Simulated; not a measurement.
# Li3As (model cell, started as anti-ReO3 type): phonons and vibrational spectra, part 2 of 2

Task: relax Li3As (model cell, started as anti-ReO3 type), then find its harmonic phonons.

DFT PBEsol, scalar-relativistic, plane waves, PAW; PAW set soft_1.

So far. Step 6 (Relaxing to small forces for the phonons, k-mesh 8×8×8): The forces vanish by symmetry and the pressure is -0.004 GPa, within the tolerances set. The cell now holds 28.99 Å³/atom. Step 7 (Zone-centre response): Before it was imposed, the acoustic sum rule was missed by 4.5e-5 eV/Å² and the charge sum rule by 2.3e-4 e. Small misses are needed for a sound result but don't prove that mesh and cutoff are converged. The relaxed cell has a = 4.876 Å (conventional setting).

The structure was built from a prototype and need not be the compound's stable phase.

### Step 8. Phonons on a q mesh (continued)

Tetrahedra on a 14×14×14 mesh, mean over bins of 5 cm-1. Interpolated from a 2×2×2 q mesh. Table of phonon density of states by wavenumber; read off at these points:

wavenumber (cm⁻¹), phonon density of states (1/cm⁻¹/cell) and a bar:
```
        2      0.000 
       18      0.002 
       32      0.018 ####
       48      0.033 ########
       58      0.040 #########
       72      0.057 ##############
       78      0.066 ################
       88      0.014 ###
      102      0.039 #########
      108      0.054 #############
      118      0.036 #########
      132      0.046 ###########
      142      0.066 ################
      152      0.085 ####################
      158      0.085 ####################
      172      0.042 ##########
      188      0.033 ########
      202      0.027 ######
      218      0.023 ######
      228      0.023 #####
      242      0.020 #####
      258      0.018 ####
      272      0.002 
      288      0.000 
      302      0.000 
      312      0.000 
      328      0.000 
      342      0.000 
      358      0.000 
      372      0.000 
      388      0.000 
      398      0.000 
      412      0.000 
      428      0.000 
      442      0.000 
      458      0.000 
      472      0.008 ##
      482      0.061 ##############
      498      0.127 ##############################
      512      0.050 ############
      518      0.119 ############################
      528      0.002 #
```

The partial phonon density of states has structure finer than the step of the table below, so its rows give means over 20 cm⁻¹, whole bins alone (the curve runs from -10 to 552 cm⁻¹). Peaks (cm⁻¹: height): As 50.1: 0.0269, 74.8: 0.0253, 103.0: 0.0168, 156.0: 0.0426, 495.1: 0.00564; Li 74.8: 0.0455, 96.0: 0.0316, 163.1: 0.0472, 191.4: 0.0381, 216.1: 0.0326, 495.1: 0.0843, 516.3: 0.0775.

Phonopy on the run's constants, 11x11x11 mesh, Gaussian sigma 4.0 cm-1. Interpolated from a 2×2×2 q mesh. Table of partial phonon density of states by wavenumber; means over each step; values in 1/cm⁻¹/cell:

```csv
wavenumber (cm⁻¹),As,Li
0,3.5e-4,9.3e-5
20,0.00524,0.00109
40,0.0187,0.00754
60,0.0135,0.0246
80,0.0170,0.0273
100,0.0133,0.0241
120,0.0149,0.0259
140,0.0242,0.0348
160,0.0296,0.0436
180,0.00485,0.0304
200,0.00163,0.0246
220,5.9e-4,0.0239
240,1.8e-4,0.0207
260,4.2e-5,0.0158
280,6.5e-7,0.00156
300,0,0
320,0,0
340,0,0
360,0,0
380,0,0
400,0,0
420,0,0
440,0,0
460,7.1e-6,0.00118
480,0.00134,0.0477
500,0.00321,0.0516
520,0.00142,0.0430
540,3.2e-5,4.9e-4
```

Harmonic thermodynamic functions per atom, from the density of states. Interpolated from a 2×2×2 q mesh. Thermodynamic functions, by row:

```csv
T (K),F_vib (meV/atom),S (J/mol-atom/K),C_V (J/mol-atom/K)
0,42.41,0,0
50,41.71,4.062,7.077
100,37.72,11.26,13.64
200,19.75,22.77,19.39
300,-8.41,31.17,21.88
400,-44.2,37.64,23.06
500,-86.01,42.86,23.69
600,-132.8,47.22,24.05
700,-183.7,50.94,24.27
800,-238.2,54.19,24.43
900,-295.9,57.08,24.53
1000,-356.4,59.67,24.61
```

Harmonic mean-square displacement, third of the trace. Interpolated from a 2×2×2 q mesh. Mean square displacements, by row:

```csv
T (K),As1 U_eq (Å²),Li2 U_eq (Å²),Li3 U_eq (Å²),Li4 U_eq (Å²)
0,0.00274,0.01518,0.01518,0.01518
100,0.00813,0.02685,0.02685,0.02685
300,0.02304,0.06809,0.06809,0.06809
600,0.04581,0.1334,0.1334,0.1334
```

Symmetry leaves 4 wavevectors to solve. The lowest mode among them, the acoustic zeros apart, lies at q = (0, 0, -0.5) and is real, 27.2 cm⁻¹.

### Step 9. Another isotope

An isotope changes the mass and not the force constants, so no new electronic calculation is needed; the shifts show which modes move this element.

The same force constants with the mass of Li changed from 6.940 to 6.015 u (phonopy, no LO-TO term). Both lists are sorted by frequency; levels can cross, so a row need not hold one and the same mode. Modes under 3 cm⁻¹ are left out. Isotope shifts, by row, the first 40 of 45 rows:

```csv
q,rank,natural mass (cm⁻¹),changed mass (cm⁻¹)
0 0 0,4,140.3,150.7
0 0 0,5,140.3,150.7
0 0 0,6,140.3,150.7
0 0 0,7,159.7,169.8
0 0 0,8,159.7,169.8
0 0 0,9,159.7,169.8
0 0 0,10,498.9,533.2
0 0 0,11,498.9,533.2
0 0 0,12,498.9,533.2
0 0 -0.5,1,27.25,27.55
0 0 -0.5,2,27.25,27.55
0 0 -0.5,3,121.7,127.2
0 0 -0.5,4,150,160.2
0 0 -0.5,5,150.1,160.2
0 0 -0.5,6,150.1,161.2
0 0 -0.5,7,170.3,183
0 0 -0.5,8,170.3,183
0 0 -0.5,9,182,187.1
0 0 -0.5,10,498.7,533
0 0 -0.5,11,498.7,533
0 0 -0.5,12,507.8,545.4
0 -0.5 -0.5,1,42.05,42.26
0 -0.5 -0.5,2,48.75,52.36
0 -0.5 -0.5,3,130.8,136.2
0 -0.5 -0.5,4,130.8,136.2
0 -0.5 -0.5,5,166.6,178.2
0 -0.5 -0.5,6,166.6,178.2
0 -0.5 -0.5,7,172.8,179
0 -0.5 -0.5,8,172.8,179
0 -0.5 -0.5,9,273.5,293.7
0 -0.5 -0.5,10,474.4,509.6
0 -0.5 -0.5,11,498.5,532.7
0 -0.5 -0.5,12,511.2,549.1
-0.5 -0.5 -0.5,1,44.91,48.24
-0.5 -0.5 -0.5,2,44.91,48.24
-0.5 -0.5 -0.5,3,44.91,48.24
-0.5 -0.5 -0.5,4,153.9,153.9
-0.5 -0.5 -0.5,5,153.9,153.9
-0.5 -0.5 -0.5,6,153.9,153.9
-0.5 -0.5 -0.5,7,264.6,284.2
```

A mode of this element alone would shift by +7.41 %. The highest zone-centre frequency without the field goes from 498.9 to 533.2 cm⁻¹ (+6.9 %). The product of the frequency ratios over all optical modes at Γ is 1.821; the product rule, (m/m′)^(3k/2) (M′/M)^(3/2) with k = 3 such atoms and M the mass of the cell, gives 1.821.

### Step 10. Outcome

- space group after relaxation (within 0.01 Å): Pm-3m
- volume per atom: 29.0 Å³
- gap on the k-mesh: 1.48 eV
- highest optical mode at the zone centre (no LO-TO term): 499 cm⁻¹
- top of the zone-centre spectrum with the field: 527 cm⁻¹
- lowest optical zone-centre mode: 140 cm⁻¹
- mean high-frequency dielectric constant: 4.07
- mean static dielectric constant: 5.04
- largest Born charge (third of the trace): -1.81 e
- lowest mode on the q mesh (acoustic modes at Γ apart): 27.2 cm⁻¹
- highest frequency on the path or at a solved wavevector: 527 cm⁻¹
- zero-point energy per atom: 42.4 meV
- heat capacity at 300 K: 21.9 J/(mol atoms K)
- vibrational entropy at 300 K: 31.2 J/(mol atoms K)
- Debye temperature (second moment): 523 K
- imaginary modes on the 2×2×2 q mesh: none

**Reading.** The structure is a minimum as far as tested: no mode is imaginary at the 4 irreducible wavevectors of the 2×2×2 mesh, and the softest away from the acoustic zeros lies at 27 cm⁻¹. Without the field, the optical modes at Γ span 140 to 499 cm⁻¹. The highest mode in this list at Γ, 498.9 cm⁻¹, is mostly motion of Li (93 % of the kinetic energy). With the macroscopic field of the longitudinal modes the top of the zone-centre spectrum lies at 527 cm⁻¹, against 499 cm⁻¹ without it. Lattice motion raises the mean dielectric constant from 4.069 to 5.044. The strongest infrared line is at 499 cm⁻¹. No mode is Raman active to first order. On the path and the mesh, the widest gap between branches runs from 274 to 474 cm⁻¹. The PAW files were made for PBE and serve the other functionals too. The starting cell was built on a prototype and not taken from a measurement, so the phase need not exist. These are harmonic frequencies at zero temperature: anharmonic shifts, linewidths and thermal expansion are left out.

Wall times in the study that this comes from, which may hold more runs than are used here (PBEsol, Li3As, 4 atoms, cutoff 420 eV), all on 4 threads of Intel Xeon Platinum 8488C (Sapphire Rapids), shared host:

| run | k-mesh | q-mesh | runs | wall time |
| --- | --- | --- | --- | --- |
| SCF | 4×4×4 | – | 1 | 6.9 s |
| cell relaxation | 6×6×6 | – | 3 | 1.7 to 3.5 s each |
| DFPT phonons and Raman tensors | 6×6×6 | – | 1 | 58 s |
| cell relaxation | 8×8×8 | – | 1 | 2.6 s |
| DFPT phonons and Raman tensors | 8×8×8 | – | 1 | 70 s |
| DFPT phonons | 8×8×8 | 2×2×2 | 1 | 65 s |

[Logs are printed without paths, hosts, clocks, repeated set-up lines and the standing remarks that a program may print on its own settings, such as how far it seeks lower states.]

[Hosts, paths, dates, database ids (printed as entryN), source tags and the programs' standing remarks are cut or masked in the printed files.]
